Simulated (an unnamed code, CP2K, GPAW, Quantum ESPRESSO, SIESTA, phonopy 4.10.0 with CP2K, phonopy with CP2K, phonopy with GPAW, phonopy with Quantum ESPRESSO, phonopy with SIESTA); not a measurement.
# In2S (Fm-3m): zone-centre modes from displaced atoms, part 3 of 3

Wanted: relaxed cell and Γ modes of In2S (Fm-3m), from more than one program.

Quantum ESPRESSO 7.5; DFT LDA, scalar-relativistic, plane waves, JTH PAW pseudopotentials (first level; the others are named where they enter).

So far, highest optical zone-centre mode (no LO-TO term) (cm⁻¹): step 5 (from forces to phonons, Quantum ESPRESSO LDA (own cell)) 132; step 8 (from forces to phonons, GPAW LDA (own cell)) 127; step 11 (from forces to phonons, SIESTA LDA SZP) 149.

The structure was built from a prototype and need not be the compound's stable phase.

### Step 14. From forces to phonons, CP2K LDA DZVP-MOLOPT-SR-GTH

Level of this step: DFT LDA, Gaussian and plane waves, DZVP-MOLOPT-SR-GTH basis, GTH pseudopotentials (phonopy 4.10.0 with CP2K).

The input, phonons.py:

```python
import numpy as np
import phonopy

ph = phonopy.load('phonopy_disp.yaml', produce_fc=False, is_nac=False)
f = np.load('forces.npy')
ph.forces = f - f.mean(axis=1, keepdims=True)
ph.produce_force_constants()
ph.symmetrize_force_constants()
ph.run_qpoints([[0, 0, 0]])
print('THz', np.round(ph.qpoints.frequencies[0], 3))
ph.set_irreps([0, 0, 0], degeneracy_tolerance=0.05)
ph.show_irreps()
```

Started as:

```sh
$ python phonons.py
```

The program printed:

```text
THz [0.   0.   0.   2.58 2.58 2.58 3.97 3.97 3.97]

-------------------------------
  Irreducible representations
-------------------------------
q-point: [0. 0. 0.]
Point group: m-3m
Point group at q-point: m-3m

Original rotation matrices:

     1         2         3         4         5         6
 --------  --------  --------  --------  --------  --------
  1  0  0  -1  0  0   1  1  1  -1 -1 -1   0  1  0   0 -1  0
  0  1  0   0 -1  0   0  0 -1   0  0  1   1  0  0  -1  0  0
  0  0  1   0  0 -1  -1  0  0   1  0  0  -1 -1 -1   1  1  1

     7         8         9        10        11        12
 --------  --------  --------  --------  --------  --------
[...]
13        14        15        16        17        18
 --------  --------  --------  --------  --------  --------
[...]
37        38        39        40        41        42
[...]
43        44        45        46        47        48
[...]
Transformation matrix:

 0.000  0.500  0.500
 0.500  0.000  0.500
 0.500  0.500  0.000

[...]
C4        S4       C4^2       sgh       C2        sgd
[...]
C4^2       sgh       C2        sgd       C3        S6
[...]
C2        sgd       C3        S6        C4        S4
[...]
C3        S6        C2        sgd       C3        S6
[...]
C4        S4        C3        S6        C4        S4
[...]
C3        S6        C2        sgd       C3        S6
 --------  --------  --------  --------  --------  --------
[...]
C2        sgd       C3        S6        C4        S4
 --------  --------  --------  --------  --------  --------
[...]
0  0 -1   0  0  1   0  0 -1   0  0  1   0  0 -1   0  0  1
  0 -1  0   0  1  0  -1  0  0   1  0  0   0  1  0   0 -1  0

Character table:

  1 (  -0.000): T1u
    ( 3,   0.0) ( 3, 180.0) ( 1,   0.0) ( 1, 180.0) ( 1, 180.0) ( 1,   0.0)
    ( 1,   0.0) ( 1, 180.0) ( 1, 180.0) ( 1,   0.0) ( 1, 180.0) ( 1,   0.0)
    ( 1, 180.0) ( 1,   0.0) ( 1, 180.0) ( 1,   0.0) ( 0,   0.0) ( 0,   0.0)
[...]
4 (   2.580): T2g
[...]
7 (   3.970): T1u
[...]
( 0,   0.0) ( 0,   0.0) ( 1, 180.0) ( 1,   0.0) ( 0,   0.0) ( 0,   0.0)
    ( 1, 180.0) ( 1,   0.0) ( 0,   0.0) ( 0,   0.0) ( 1,   0.0) ( 1, 180.0)
```

Worked out from the results:

| Property | Result |
| --- | --- |
| highest optical zone-centre mode (no LO-TO term) | 132.4 cm⁻¹ |
| lowest optical zone-centre mode | 86.05 cm⁻¹ |

No LO-TO term; unit eigenvectors of the mass-weighted matrix. The modes at Γ (shares of kinetic energy by element, %):

| mode | frequency (cm⁻¹) | symmetry | S % | In % |
| --- | --- | --- | --- | --- |
| 1 | 0.0 | T1u | 12 | 88 |
| 2 | 0.0 | T1u | 12 | 88 |
| 3 | 0.0 | T1u | 12 | 88 |
| 4 | 86.0 | T2g | 0 | 100 |
| 5 | 86.0 | T2g | 0 | 100 |
| 6 | 86.0 | T2g | 0 | 100 |
| 7 | 132.4 | T1u | 88 | 12 |
| 8 | 132.4 | T1u | 88 | 12 |
| 9 | 132.4 | T1u | 88 | 12 |

The highest optical mode goes from 131.7 cm⁻¹ in the first level to 132.4 cm⁻¹ in the same cell.

### Step 15. The two compared: Quantum ESPRESSO LDA JTH PAW 40 (own cell) and CP2K LDA DZVP-MOLOPT-SR-GTH 800

Modes are paired by rank here, not by symmetry.

Numbers from this step:

```yaml
root_mean_square_difference: 0.73 cm⁻¹
largest_difference: 0.77 cm⁻¹
```

Mode numbers are those of the first run; the acoustic modes at Γ are left out. Frequencies side by side, by row:

| q (reciprocal lattice) | mode | Quantum ESPRESSO LDA JTH PAW 40 (own cell) (cm⁻¹) | CP2K LDA DZVP-MOLOPT-SR-GTH 800 (cm⁻¹) |
| --- | --- | --- | --- |
| 0 0 0 | 4 | 85.28 | 86.05 |
| 0 0 0 | 5 | 85.28 | 86.05 |
| 0 0 0 | 6 | 85.28 | 86.05 |
| 0 0 0 | 7 | 131.7 | 132.4 |
| 0 0 0 | 8 | 131.7 | 132.4 |
| 0 0 0 | 9 | 131.7 | 132.4 |

The largest difference on the solved modes is 0.77 cm⁻¹, 0.58 % of the first level's highest frequency.

### Step 16. All levels side by side

Results are set side by side.

Optical modes at the zone centre, no LO-TO term. Levels:

| level | volume (Å³/atom) | highest (cm⁻¹) | median (cm⁻¹) | lowest optical (cm⁻¹) | imaginary modes |
| --- | --- | --- | --- | --- | --- |
| Quantum ESPRESSO LDA JTH PAW 40 (own cell) | 26.75 | 131.7 | 108.5 | 85.3 | 0 |
| GPAW LDA 500 (own cell) | 26.99 | 127.1 | 105.2 | 83.3 | 0 |
| SIESTA LDA SZP | 26.75 | 148.8 | 133.1 | 117.5 | 0 |
| CP2K LDA DZVP-MOLOPT-SR-GTH 800 | 26.75 | 132.4 | 109.2 | 86 | 0 |

The highest mode spans 127.1 to 148.8 cm⁻¹ over the rows.

### Step 17. What came out

* space group after relaxation: Fm-3m
* highest and lowest optical mode, Quantum ESPRESSO LDA JTH PAW 40 (own cell): 132 and 85 cm⁻¹
* highest and lowest optical mode, GPAW LDA 500 (own cell): 127 and 83 cm⁻¹
* highest and lowest optical mode, SIESTA LDA SZP: 149 and 118 cm⁻¹
* highest and lowest optical mode, CP2K LDA DZVP-MOLOPT-SR-GTH 800: 132 and 86 cm⁻¹
* highest optical zone-centre mode (no LO-TO term) (first level): 131.7 cm⁻¹

In words: With Quantum ESPRESSO LDA the optical modes of In2S at the zone centre run from 85 to 132 cm⁻¹, so it is stable at Γ. In the first level's cell, CP2K LDA DZVP-MOLOPT-SR-GTH 800 misses Quantum ESPRESSO LDA JTH PAW 40 by 0.55 %, and SIESTA LDA SZP, the farthest, misses it by 20 % of its highest frequency (root mean square). Each in its own relaxed cell, GPAW LDA 500 misses Quantum ESPRESSO LDA JTH PAW 40 by 2.7 % of its highest frequency (root mean square). Of the further levels GPAW LDA 500 (own cell) and CP2K LDA DZVP-MOLOPT-SR-GTH 800 stand closest, 3.2 % apart by the same measure. Where modes are paired by rank, a crossing of modes can hide larger changes than these shares show. No row of the table has an imaginary mode at the zone centre; other wavevectors were not solved. These are harmonic frequencies at zero temperature: anharmonic shifts and linewidths and thermal expansion are left out. The functional closes or nearly closes the gap here, so the crystal was run with smearing as for a metal, whatever it is in nature. The unnamed code's run uses PAW files made for PBE under another functional. The structure is a hypothetical one, built on a prototype. The electrons are smeared by 0.0999611 and 0.1 eV in the forces, which acts like an electron temperature; in a metal or semimetal, modes can move by several per cent with it and with the k mesh.

Wall times in the study that this comes from, which may hold more runs than are used here (LDA, In2S, 3 atoms), on shared hosts:

| program | run | k-mesh | cutoff | basis | supercell | hardware | wall time |
| --- | --- | --- | --- | --- | --- | --- | --- |
| unnamed code | SCF | 4×4×4 | 420 eV | – | – | 4 threads of Arm Neoverse V2 | 0.38 s |

[Host names and launcher messages were left out of these logs when they were recorded.]

[Logs are printed without paths, hosts, clocks, repeated set-up lines and the standing remarks that a program may print on its own settings, such as how far it seeks lower states.]

[Hosts, paths, dates, database ids (printed as entryN), source tags and the programs' standing remarks are cut or masked in the printed files.]
